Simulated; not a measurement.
**A ladder of settings on liquid Al at 1500 K (239 atoms)**

One fixed geometry of liquid Al at 1500 K (239 atoms) is solved on a ladder of settings. A setting counts as converged where the r.m.s. difference of forces stays under 1 % of the r.m.s. force.

Method: Kohn-Sham DFT, PBE, PAW (set soft_2), plane waves, in the unnamed code.

## (1) The starting structure

The cell holds 239 atoms: 239 Al. Cell: a = 16.808 Å, b = 16.808 Å, c = 16.808 Å, α = 90.0°, β = 90.0°, γ = 90.0°. 239 atoms (239 Al) placed at random at 2.39 g/cm³, melted at 1500 K for 10 ps at fixed volume with the Finnis-Sinclair Al potential (Mendelev, file Al_mm.eam.fs of the LAMMPS distribution). Snapshot at the end of a hold of 10 ps at 1500 K and zero pressure.

Limits known from the start: The network of bonds at the start is that of the classical potential that made the cell, and needn't be the one that DFT or experiment would give. The electron count is odd and the run has no spin polarisation, so levels at the top are partly filled by construction. The Brillouin zone is sampled at Γ only, in a cell whose shortest periodic width is 17 Å.

## (2) Plane-wave single point

The first run fixes the reference, at a cutoff of 420 eV.

Contents of input.yaml:

```yaml
crystal:
  lattice:
    - [16.80831, 0.0, 0.0]
    - [0.0, 16.80831, 0.0]
    - [0.0, 0.0, 16.80831]
  atoms:
    - { symbol: Al, position: [0.69826, 0.85093, 0.69428] }
    - { symbol: Al, position: [0.44134, 0.48519, 0.88667] }
    - { symbol: Al, position: [0.6292, 0.18088, 0.3906] }
    - { symbol: Al, position: [0.93735, 0.64912, 0.57017] }
    - { symbol: Al, position: [0.66573, 0.54103, 0.25441] }
    - { symbol: Al, position: [0.16209, 0.20474, 0.54098] }
    - { symbol: Al, position: [0.64588, 0.01982, 0.36429] }
    - { symbol: Al, position: [0.63391, 0.51458, 0.12016] }
    - { symbol: Al, position: [0.41621, 0.03732, 0.72115] }
    - { symbol: Al, position: [0.87104, 0.53588, 0.86216] }
    - { symbol: Al, position: [0.05724, 0.0863, 0.16202] }
    - { symbol: Al, position: [0.18584, 0.24355, 0.26381] }
    - { symbol: Al, position: [0.26349, 0.74144, 0.31268] }
    - { symbol: Al, position: [0.04795, 0.42117, 0.69806] }
    - { symbol: Al, position: [0.51279, 0.22337, 0.83771] }
    - { symbol: Al, position: [0.35163, 0.67661, 0.4223] }
    - { symbol: Al, position: [0.71734, 0.36602, 0.5391] }
    - { symbol: Al, position: [0.253, 0.33961, 0.40123] }
    - { symbol: Al, position: [0.84459, 0.8709, 0.98377] }
    - { symbol: Al, position: [0.39358, 0.13713, 0.94935] }
    - { symbol: Al, position: [0.46544, 0.0036, 0.11073] }
    - { symbol: Al, position: [0.93008, 0.09278, 0.0783] }
    - { symbol: Al, position: [0.56514, 0.27128, 0.25808] }
    - { symbol: Al, position: [0.73951, 0.0392, 0.07711] }
    - { symbol: Al, position: [0.76041, 0.73692, 0.63763] }
    - { symbol: Al, position: [0.92346, 0.40703, 0.77975] }
    - { symbol: Al, position: [0.03318, 0.2589, 0.75732] }
    - { symbol: Al, position: [0.79498, 0.36769, 0.66825] }
    - { symbol: Al, position: [0.14265, 0.05572, 0.97858] }
    - { symbol: Al, position: [0.82938, 0.55856, 0.61006] }
    - { symbol: Al, position: [0.91531, 0.32594, 0.39344] }
    - { symbol: Al, position: [0.90266, 0.33161, 0.21881] }
    [... 201 atom lines left out ...]
    - { symbol: Al, position: [0.0186, 0.11291, 0.72312] }
    - { symbol: Al, position: [0.36977, 0.84836, 0.84269] }
    - { symbol: Al, position: [0.73673, 0.60605, 0.4771] }
    - { symbol: Al, position: [0.48278, 0.51727, 0.17768] }
    - { symbol: Al, position: [0.83655, 0.15306, 0.19272] }
    - { symbol: Al, position: [0.77029, 0.00491, 0.23833] }
kpoints:
  mp_grid: { grid: [1, 1, 1] }
hamiltonian:
  xc: pbe
scf:
  occupations: { method: cold, width: 0.15 }
output:
  forces: true
  stress: true
  populations: true
  dos:
    method: { smearing: { sigma: 0.15 } }
    de: 0.1
    projected: { site_lists: { Al: [Al] } }
  eigenvalues: true
  write_density: true
  write_potential: true
  volumetric_format: npy
```

Launch:

```bash
> dft run input.yaml --threads 4 --pin off --max-ram 15872MiB --backend cpu --events-out ev --progress --plain --runs-dir out
```

Numbers of over 12 decimals in the logs are rounded to 6 here.

Log:

```text
Engine: dft, aarch64-unknown-linux-gnu
Pseudopotentials: kind: paw
Pseudopotential: Al, paw, valence charge 3, recommended cutoff 420 eV (normal), Al.paw
[... 5 lines on functional and potentials left out ...]
Crystal: 239 atoms, lattice volume = 4748.672 Å³
Basis set: ecut = 420 eV, 92589 PW (Γ), exchange–correlation on 240×240×240 points (8 copies of the dense FFT grid, shifted against one another)
Bands: 598, of which v1, the nominal top of the filled ones, is band 359 counted from 1 (358 counted from 0)
Symmetry: 1 space group operations
Space group: P1 (ITA 1), of the structure as read, at distance tolerance 1.7e-4 Å
k-points: 1
[... 3 lines on functional and potentials left out ...]
Initial density: superposition of atomic densities (neutral atoms: chi_scale 0, normalization atom), corrected by the library's trained network
Initial wavefunctions: pseudopotential atomic-orbital guess
Functional: x = pbe(κ = 0.804, μ = 0.219515), c = pbe(β = 0.066725)
SCF iter   1: F=—  HF=-128366.381710 eV  |F-HF|=—  |Δ(HF+E_count)|=         —  Δρ=2.37e-3  dr2=1.56e0  ethr=1.77e-3  ⟨swp⟩=7.0  Hψ=3589  notcnv=0
preconditioner: auto → Kerker (q_TF=auto, 1.991 Å⁻¹)  [metal: Δε(μ)=0.028 eV  Ē_g=6.063 eV  σ=0.150 eV  W_gap=0.13  n_scr=618 (ndim 8)  ℏωp=14.4 eV  f_vac=0.000  D(μ)=113.95/eV (n_scr^D=738)]
SCF iter   2: F=—  HF=-128366.290272 eV  |F-HF|=—  |Δ(HF+E_count)|=   9.14e-2  S|Δr|=    0.00e0  Δρ=1.40e-3  dr2=4.39e-1  ethr=2.18e-4  ⟨swp⟩=1.0  Hψ=688  notcnv=0
SCF iter   3: F=—  HF=-128366.243273 eV  |F-HF|=—  |Δ(HF+E_count)|=   4.70e-2  S|Δr|=    0.00e0  Δρ=2.40e-4  dr2=8.02e-3  ethr=6.12e-5  ⟨swp⟩=3.0  Hψ=740  notcnv=0
SCF iter   4: F=—  HF=-128366.242559 eV  |F-HF|=—  |Δ(HF+E_count)|=   7.15e-4  S|Δr|=    0.00e0  Δρ=9.75e-5  dr2=9.36e-4  ethr=1.12e-6  ⟨swp⟩=3.0  Hψ=816  notcnv=0
SCF iter   5: F=—  HF=-128366.242539 eV  |F-HF|=—  |Δ(HF+E_count)|=   1.98e-5  S|Δr|=    0.00e0  Δρ=2.17e-5  dr2=6.58e-5  ethr=1.31e-7  ⟨swp⟩=2.0  Hψ=733  notcnv=0
SCF iter   6: F=—  HF=-128366.241280 eV  |F-HF|=—  |Δ(HF+E_count)|=   1.26e-3  S|Δr|=    0.00e0  Δρ=7.66e-6  dr2=1.37e-5  ethr=9.18e-9  ⟨swp⟩=3.0  Hψ=1174  notcnv=0
SCF iter   7: F=—  HF=-128366.241283 eV  |F-HF|=—  |Δ(HF+E_count)|=   2.54e-6  S|Δr|=    0.00e0  Δρ=2.40e-6  dr2=1.24e-6  ethr=1.91e-9  ⟨swp⟩=2.0  Hψ=544  notcnv=0
SCF iter   8: F=—  HF=-128366.241283 eV  |F-HF|=—  |Δ(HF+E_count)|=   4.41e-7  S|Δr|=    0.00e0  Δρ=9.65e-7  dr2=1.84e-7  ethr=1.73e-10  ⟨swp⟩=2.0  Hψ=545  notcnv=0
SCF iter   9: F=-128366.241283 eV  HF=-128366.241283 eV  |F-HF|=2.92e-9  |Δ(HF+E_count)|=   9.71e-8  S|Δr|=    0.00e0  Δρ=3.43e-7  dr2=3.32e-8  ethr=1.39e-11  ⟨swp⟩=19.0  Hψ=4883  notcnv=0
SCF 1 converged in 9 iterations: F = -128366.241283 eV  dr2 = 3.32e-8
  greatest PAW one-centre occupation: 0.508 electrons in one spin orbital (limit 2), on the Al atom at site 237 (counted from 0), in its partial waves of l = 0
SCF converged after 9 iterations
Stability not checked: this state was not tested for a lower state beside it, because cold or Methfessel-Paxton smearing, or corrected tetrahedra, fill the levels in a way that the test cannot read (fill_not_monotonic; see scf.lower_state_search)
Free energy (F): -128366.241283 eV
Harris-Foulkes:  -128366.241283 eV  (|F-HF|=2.92e-9)
Internal energy: -128366.200790 eV  (E = F + TS)
E sigma→0 (E₀):  -128366.227786 eV
Entropy (-TS):   -0.040493 eV (-0.169 meV/atom)
Fermi energy:    5.862968 eV
--- Per-component energies (eV) ---
  E_band       = 1370.547726
  E_kinetic    = 5158.960579
  E_local      = -309.579881  (includes V_loc(G=0)·N_el)
  E_nonlocal   = 2588.328046
  E_hartree    = 760.517397
  E_xc         = -9330.452686
  E_vxc        = -6694.770737  (∫ρ·V_xc dr)
  E_paw        = -111711.601562  (= ΣΔE_a)
  E_vpaw       = -893.422660  (= ΣTr[D̂ρ^β])
  E_aug_tail   = -0.000501  (compensation charges beyond the density's cutoff)
  E_ewald      = -15522.372183
  E_smearing   = -0.040493  (= −TS)
  E_closure    = 0.000000  (closes the sum)
  Σ components = -128366.241283   (vs F -128366.241283, Δ=0.00e0)
--- Forces (eV/Å), atoms counted from 1 ---
  atom   1  Al    -0.37348818     0.38146993     0.86543870
  atom   2  Al    -0.19935000     0.67855303    -0.23469858
  atom   3  Al     1.13322077     0.17742100    -0.79921450
  atom   4  Al     1.01979683     0.78581945    -0.19068664
  atom   5  Al    -1.10124259     1.85369534     2.08621382
  atom   6  Al     0.23948167     0.18547549    -0.13239069
  atom   7  Al     0.44883536     0.41047949    -0.20203837
  atom   8  Al     0.20636360     2.30741294    -2.14865512
  atom   9  Al     0.40208149     0.03954866     0.20456754
  atom  10  Al     1.16774197     0.27743716     1.65036637
  atom  11  Al     0.59748417     0.08914333    -0.22951164
  atom  12  Al    -0.41238619     0.85657408    -0.56370489
  atom  13  Al    -0.24854779     0.81265038    -0.46589612
  atom  14  Al     2.01672932    -0.63894446     1.08705929
[...]
atom 238  Al     0.06662255     0.30655209     0.01735000
  atom 239  Al    -1.24096070     0.78299450     0.07499239
  max |Σ_I F_I| component: 1.14e-5 eV/Å
--- Stress (GPa, compression-positive) ---
        0.878386      -0.228986       0.414759
       -0.228986       2.703833      -0.005780
        0.414759      -0.005780       1.966552
  P = ⅓ Tr σ = 1.8496 GPa (18.496 kbar)
--- Band table (eV) ---
  k-point 0: bands = ["-4.3779", "-4.1057", "-3.9783", "-3.8838", [... 582 levels ...], "9.6963", "9.7069", "9.7227", "9.7395", "9.7458", "9.7729", "9.7808", "9.7895", "9.8069", "9.8201", "9.8405", "9.8559"]
--- Löwdin populations: 239 sites ---
  site symbol       q [e]
     0     Al      2.9261
     1     Al      2.9513
     2     Al      2.9223
[...]
238     Al      3.0164
  spilling = 0.012311 (of n_electrons = 717.000000)
```

The job ended after 2.4 min (4 threads of Arm Neoverse V2, shared host; peak memory 6.8 GiB; 9.2 min of CPU time).

Read from the output:

```
free energy                             : -128366.2413 eV
free energy per atom                    : -537.0972 eV/atom
SCF cycles                              : 9
pressure                                : 1.85 GPa
r.m.s. force component                  : 0.9834 eV/Å
longest force                           : 5.688 eV/Å
Fermi energy                            : 5.863 eV
levels partly filled by over 2 per cent : 18
spilling of the projection              : 0.01231
```

The r.m.s. force component of 0.98 eV/Å and the pressure of 1.8 GPa set the scale for the differences below.

## (3) Spin polarised

Spin is switched on, but no starting moments are typed.

input.yaml, the sections that differ from step 2:

```yaml
scf:
  occupations: { method: cold, width: 0.15 }
  lower_state_search: "off"
output:
  forces: true
  stress: true
  populations: true
  dos:
    method: { smearing: { sigma: 0.08 } }
    de: 0.1
    projected: { site_lists: { Al: [Al] } }
  eigenvalues: true
magnetization:
  spin_polarized: true
# crystal, kpoints, hamiltonian: as in step 2
```

Log:

```text
[...]
Crystal: 239 atoms, lattice volume = 4748.672 Å³
Basis set: ecut = 420 eV, 92589 PW (Γ), exchange–correlation on 240×240×240 points (8 copies of the dense FFT grid, shifted against one another)
Bands: 598, of which v1, the nominal top of the filled ones, is band 359 counted from 1 (358 counted from 0)
Symmetry: 1 space group operations
[...]
k-points: 1
[...]
SCF iter   1: F=—  HF=-128390.292750 eV  |F-HF|=—  |Δ(HF+E_count)|=         —  Δρ=1.38e-2 (↑1.38e-2 ↓1.38e-2)  dr2=1.46e2  dr2_m=0.00e0  M=0.000 μB ∫|m|=0.000 μB  β_m=0.30  ethr=3.10e-3  ⟨swp⟩=7.0  Hψ=3034  notcnv=0
[...]
spin=Collinear: Kerker preconditioning applied to the charge; magnetization (m = ρ↑ − ρ↓) channel mixes plain (no charge-response kernel on spin).
SCF iter   2: F=—  HF=-128379.805745 eV  |F-HF|=—  |Δ(HF+E_count)|=    1.05e1  S|Δr|=    0.00e0  Δρ=1.05e-2 (↑1.05e-2 ↓1.05e-2)  dr2=7.73e1  dr2_m=0.00e0  M=0.000 μB ∫|m|=0.000 μB  β_m=0.65  ethr=3.10e-3  ⟨swp⟩=1.0  Hψ=688  notcnv=0  defer=2
SCF iter   3: F=—  HF=-128366.406711 eV  |F-HF|=—  |Δ(HF+E_count)|=    1.34e1  S|Δr|=    0.00e0  Δρ=1.39e-3 (↑1.39e-3 ↓1.39e-3)  dr2=1.09e0  dr2_m=0.00e0  M=0.000 μB ∫|m|=0.000 μB  β_m=0.82  ethr=3.10e-3  ⟨swp⟩=3.0  Hψ=783  notcnv=0  defer=2
[...]
SCF iter  13: F=—  HF=-128366.241283 eV  |F-HF|=—  |Δ(HF+E_count)|=   1.39e-4  S|Δr|=    0.00e0  Δρ=1.15e-6 (↑1.15e-6 ↓1.15e-6)  dr2=7.44e-7  dr2_m=0.00e0  M=0.000 μB ∫|m|=0.000 μB  β_m=1.00  ethr=3.40e-9  ⟨swp⟩=2.0  Hψ=780  notcnv=0  defer=106
SCF iter  14: F=-128366.241283 eV  HF=-128366.241283 eV  |F-HF|=1.76e-8  |Δ(HF+E_count)|=   7.29e-8  S|Δr|=    0.00e0  Δρ=3.33e-7 (↑3.33e-7 ↓3.33e-7)  dr2=7.99e-8  dr2_m=0.00e0  M=0.000 μB ∫|m|=0.000 μB  ethr=1.39e-11  ⟨swp⟩=22.0  Hψ=4229  notcnv=0
SCF 1 converged in 14 iterations: F = -128366.241283 eV  dr2 = 7.99e-8
[...]
this state was not tested for a lower state beside it, because cold or Methfessel-Paxton smearing, or corrected tetrahedra, fill the levels in a way that the test cannot read (fill_not_monotonic; see scf.lower_state_search)
SCF converged after 14 iterations
Magnetization: 0.0000 μB (358.5000 up, 358.5000 down)
Absolute magnetization: 0.0000 μB (∫|ρ↑−ρ↓|)
[...]
Per-site moments (μB) at R_I (Å): [(0.0, 0.982252), (0.0, 1.031614), (0.0, 1.018030), (0.0, 1.015454), (0.0, 0.966974), (0.0, 1.159348), (0.0, 1.025970), (0.0, 0.967175), [...]
Free energy (F): -128366.241283 eV
[...]
Internal energy: -128366.200790 eV  (E = F + TS)
E sigma→0 (E₀):  -128366.227786 eV
Entropy (-TS):   -0.040493 eV (-0.169 meV/atom)
Fermi energy:    5.862970 eV
[...]
Σ components = -128366.241283   (vs F -128366.241283, Δ=0.00e0)
--- Forces (eV/Å), atoms counted from 1 ---
  atom   1  Al    -0.37348420     0.38147219     0.86543675
  atom   2  Al    -0.19935086     0.67855072    -0.23470045
  atom   3  Al     1.13322538     0.17743139    -0.79921635
  atom   4  Al     1.01979622     0.78582075    -0.19068076
[...]
atom 239  Al    -1.24096447     0.78300124     0.07499036
  max |Σ_I F_I| component: 1.84e-5 eV/Å
--- Stress (GPa, compression-positive) ---
        0.878392      -0.228987       0.414758
       -0.228987       2.703839      -0.005782
        0.414758      -0.005782       1.966559
  P = ⅓ Tr σ = 1.8496 GPa (18.496 kbar)
--- Band table (eV) ---
[...]
--- Löwdin populations: 239 sites ---
  site symbol       q [e]    m [muB]
     0     Al      2.9261     0.0000
     1     Al      2.9513     0.0000
     2     Al      2.9223     0.0000
[...]
238     Al      3.0164     0.0000
  spilling = 0.012311 (of n_electrons = 717.000000)
```

Wall time 5.7 min (4 threads); peak memory 11 GiB.

The program notes that spin was on with no starting moments and the stability of the SCF solution was not settled.

Keys that differ from the reference: magnetization.spin_polarized = true and scf.lower_state_search = "off".

Forces differ from the reference by 0.004 meV/Å r.m.s., 4.0e-4 % of their size. It took 5.7 min and 14 cycles; the reference's time can't be set against it, since the two runs asked for unlike analyses. The run ended on the unpolarised solution; from a start without moments that doesn't show that none is preferred.

The run gave:

| Property | Result |
| --- | --- |
| free energy | -128366.2413 eV |
| free energy per atom | -537.0972 eV/atom |
| SCF cycles | 14 |
| pressure | 1.85 GPa |
| r.m.s. force component | 0.9834 eV/Å |
| longest force | 5.688 eV/Å |
| Fermi energy | 5.863 eV |
| levels partly filled by over 2 per cent | 36 |
| spilling of the projection | 0.01231 |

Length of the force by element and coordination:

```tsv
element	coordination	atoms	mean length of the force (eV/Å)	spread	least	most
Al	all	239	1.44	0.908	0.159	5.69
Al	8	7	1.25	0.710	0.314	2.48
Al	9	24	1.38	0.837	0.453	4.22
Al	10	50	1.38	0.787	0.172	3.04
Al	11	71	1.41	0.761	0.196	3.66
Al	12	55	1.55	1.00	0.159	4.34
Al	13	27	1.53	1.13	0.354	5.69
Al	14	5	1.35	1.67	0.294	4.67
```

The mean of these charges, 0.037 e, is only the charge that the projection spills.

Löwdin charges by element and coordination (they lack the spilled electrons, 0.037 e an atom on average):

```tsv
element	coordination	atoms	mean charge (e)	spread	least	most
Al	all	239	0.0369	0.0565	-0.144	0.176
Al	8	7	0.0267	0.0656	-0.0779	0.139
Al	9	24	4.0e-4	0.044	-0.0607	0.119
Al	10	50	0.0105	0.0665	-0.144	0.138
Al	11	71	0.0364	0.048	-0.0941	0.132
Al	12	55	0.0554	0.0437	-0.0589	0.151
Al	13	27	0.073	0.044	-0.0298	0.176
Al	14	5	0.101	0.023	0.06	0.127
```

States in the cell by windows of 1 eV, zero at the Fermi level; the larger projections on atomic orbitals stand beside the total:

```tsv
from (eV)	to (eV)	total up	total down	Al p	Al s
-11	-10	1.4	1.4	0.5	2.2
-10	-9	14.4	14.4	12.5	16.1
-9	-8	16.6	16.6	17.9	15.2
-8	-7	30.2	30.2	35.8	24.3
-7	-6	24.1	24.1	29.5	18.5
-6	-5	38.3	38.3	47.5	28.6
-5	-4	39.0	39.0	51.0	26.5
-4	-3	41.6	41.6	58.0	24.4
-3	-2	44.5	44.5	66.4	21.7
-2	-1	51.5	51.5	75.5	25.4
-1	0	57.7	57.7	82.9	29.1
0	1	58.6	58.6	82.1	29.4
1	2	47.9	47.9	66.9	22.0
2	3	61.0	61.0	85.7	24.4
```

The curve was stored every 0.100 eV, coarse against its broadening of 0.08 eV, so these counts are rough.

The levels nearest the highest filled one (over half full), pooled over k-points and spins:

```tsv
level less the highest filled one (eV)	occupation
-0.0342	0.756
-0.0342	0.756
-0.0173	0.674
-0.0173	0.674
0	0.587
0	0.587
0.0177	0.499
0.0177	0.499
0.0268	0.455
0.0268	0.455
0.0554	0.327
0.0554	0.327
```

## (4) Cutoff 200 eV

A lower cutoff means fewer plane waves; the question is what that does to the forces. It goes from 420 to 200 eV.

Changes to input.yaml since step 3:

```diff
@@ -13,3 +13,2 @@
   occupations: { method: cold, width: 0.15 }
-  lower_state_search: "off"
 output:
@@ -23,3 +22,3 @@
   eigenvalues: true
-magnetization:
-  spin_polarized: true
+basis:
+  ecutwfc: "200 eV"
```

Log:

```text
Warning: basis.ecutwfc = 200 eV is below the records' recommended 420 eV, and the density's cutoff is lower with it unless basis.ecutrho_ratio is high enough to keep the records' density cutoff: compare with a run at a higher cutoff
[...]
Crystal: 239 atoms, lattice volume = 4748.672 Å³
Basis set: ecut = 200 eV, 30551 PW (Γ), exchange–correlation on 160×160×160 points (8 copies of the dense FFT grid, shifted against one another)
Bands: 598, of which v1, the nominal top of the filled ones, is band 359 counted from 1 (358 counted from 0)
Symmetry: 1 space group operations
[...]
k-points: 1
[...]
SCF iter   1: F=—  HF=-128304.425985 eV  |F-HF|=—  |Δ(HF+E_count)|=         —  Δρ=3.94e-3  dr2=1.71e0  ethr=1.77e-3  ⟨swp⟩=7.0  Hψ=3053  notcnv=0
[...]
SCF iter  10: F=-128304.599926 eV  HF=-128304.599926 eV  |F-HF|=1.06e-8  |Δ(HF+E_count)|=   4.37e-9  S|Δr|=    0.00e0  Δρ=4.69e-7  dr2=3.02e-8  ethr=1.39e-11  ⟨swp⟩=14.0  Hψ=3007  notcnv=0
SCF 1 converged in 10 iterations: F = -128304.599926 eV  dr2 = 3.02e-8
[...]
SCF converged after 10 iterations
[...]
Free energy (F): -128304.599926 eV
[...]
Internal energy: -128304.557233 eV  (E = F + TS)
E sigma→0 (E₀):  -128304.585695 eV
Entropy (-TS):   -0.042693 eV (-0.179 meV/atom)
Fermi energy:    5.984065 eV
[...]
--- Forces (eV/Å), atoms counted from 1 ---
  atom   1  Al    -0.33733420     0.32926047     0.94261409
  atom   2  Al    -0.29960580     0.82122986    -0.28106758
  atom   3  Al     1.27917028     0.27108740    -0.90393863
  atom   4  Al     1.09101193     0.96049827    -0.20787458
  atom   5  Al    -1.17333085     2.02985990     2.31523102
  atom   6  Al     0.16409019     0.15986408    -0.11699685
  atom   7  Al     0.47323656     0.49263010    -0.20824884
  atom   8  Al     0.25205413     2.58466595    -2.35364289
  atom   9  Al     0.45025937     0.05087717     0.18989099
  atom  10  Al     1.36756181     0.33848664     1.83795666
  atom  11  Al     0.71153809     0.07888473    -0.18429671
  atom  12  Al    -0.52215849     0.97805186    -0.67094060
  atom  13  Al    -0.26388505     0.90586815    -0.60454146
  atom  14  Al     2.23076248    -0.70429198     1.13211159
[...]
atom 238  Al    -0.00138068     0.32664692     0.08844589
  atom 239  Al    -1.35516458     0.83423668     0.02562210
  max |Σ_I F_I| component: 5.99e-4 eV/Å
--- Stress (GPa, compression-positive) ---
        2.905591      -0.289559       0.476763
       -0.289559       4.906945       0.031064
        0.476762       0.031064       4.077560
  P = ⅓ Tr σ = 3.9634 GPa (39.634 kbar)
--- Band table (eV) ---
[...]
--- Löwdin populations: 239 sites ---
  site symbol       q [e]
     0     Al      2.9254
     1     Al      2.9489
     2     Al      2.9218
[...]
238     Al      3.0142
  spilling = 0.013015 (of n_electrons = 717.000000)
```

Elapsed: 50 s, on 4 threads; peak memory 2.6 GiB; 3.2 min of CPU time.

The program notes that the cutoff lies under the one recommended for these potentials.

Forces differ from the reference by 106 meV/Å r.m.s., 11 % of their size, far over a tolerance of 1 %; the energy by +258 meV/atom and the pressure by +2.1 GPa. The setting is coarser than the default on purpose.

[end of part 1 of 3]

[Logs are printed without paths, hosts, clocks, repeated set-up lines and the standing remarks that a program may print on its own settings, such as how far it seeks lower states.]

[Hosts, paths, dates, database ids (printed as entryN), source tags and the programs' standing remarks are cut or masked in the printed files.]
